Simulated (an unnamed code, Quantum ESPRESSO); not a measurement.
# H-GeGe-H chair, 1 layer against a metal electrode: the electrode's level over the Fermi level at a withheld member of a series

Method. Quantum ESPRESSO 7.5, PBE, GBRV ultrasoft. The slab is relaxed neutral under PBE-D3(BJ), then held. ESM with bc3: vacuum below and a metal electrode about 6 Å above the top atoms. Fermi-Dirac smearing of 0.004 Ry and a dense mesh. Charges are set per cell from the starting area. The series steps the charge of the slab (positive: electrons removed).

| charge of the slab | electrode's level over the Fermi level (eV) |
| --- | --- |
| 1 ×10¹³ e/cm² | 5.951 |
| 2 ×10¹³ e/cm² | 7.074 |
| 3 ×10¹³ e/cm² | 8.186 |
| 4.5 ×10¹³ e/cm² | 9.850 |
| 6 ×10¹³ e/cm² | 11.513 |
| 7 ×10¹³ e/cm² | 12.619 |

**Question.** What is the electrode's level over the Fermi level at 8 ×10¹³ e/cm²?

**Fit.** The rows at 6 ×10¹³ e/cm² and 7 ×10¹³ e/cm² give a slope of (12.619 − (11.513))/(7 − (6)) = 1.106, so a straight line gives 13.725 eV. A parabola through these and the row at 4.5 ×10¹³ e/cm² gives 13.723 eV.

**Check.** 13.727 eV. The line misses by −0.002 and the parabola by −0.004 eV. Both misses are under 5 % of the step from the nearer row.

Caveats: Vacuum fills the gap; ions don't answer the charge; added electrons can spill towards the electrode at the most negative charges. Charges count on the starting cell, which the relaxation changed by some per cent. Members without a usable value, or on the other side of zero field or charge, are not listed.

Wall times in the study that this comes from, which may hold more runs than are used here (Quantum ESPRESSO's pw.x, SCF, PBE, GeH, 4 atoms, k-mesh 24×24×1, cutoff 40 Ry): 10 runs, 65 to 92 s each, on 4 MPI ranks of AMD EPYC 7R13 (Zen 3), shared host.
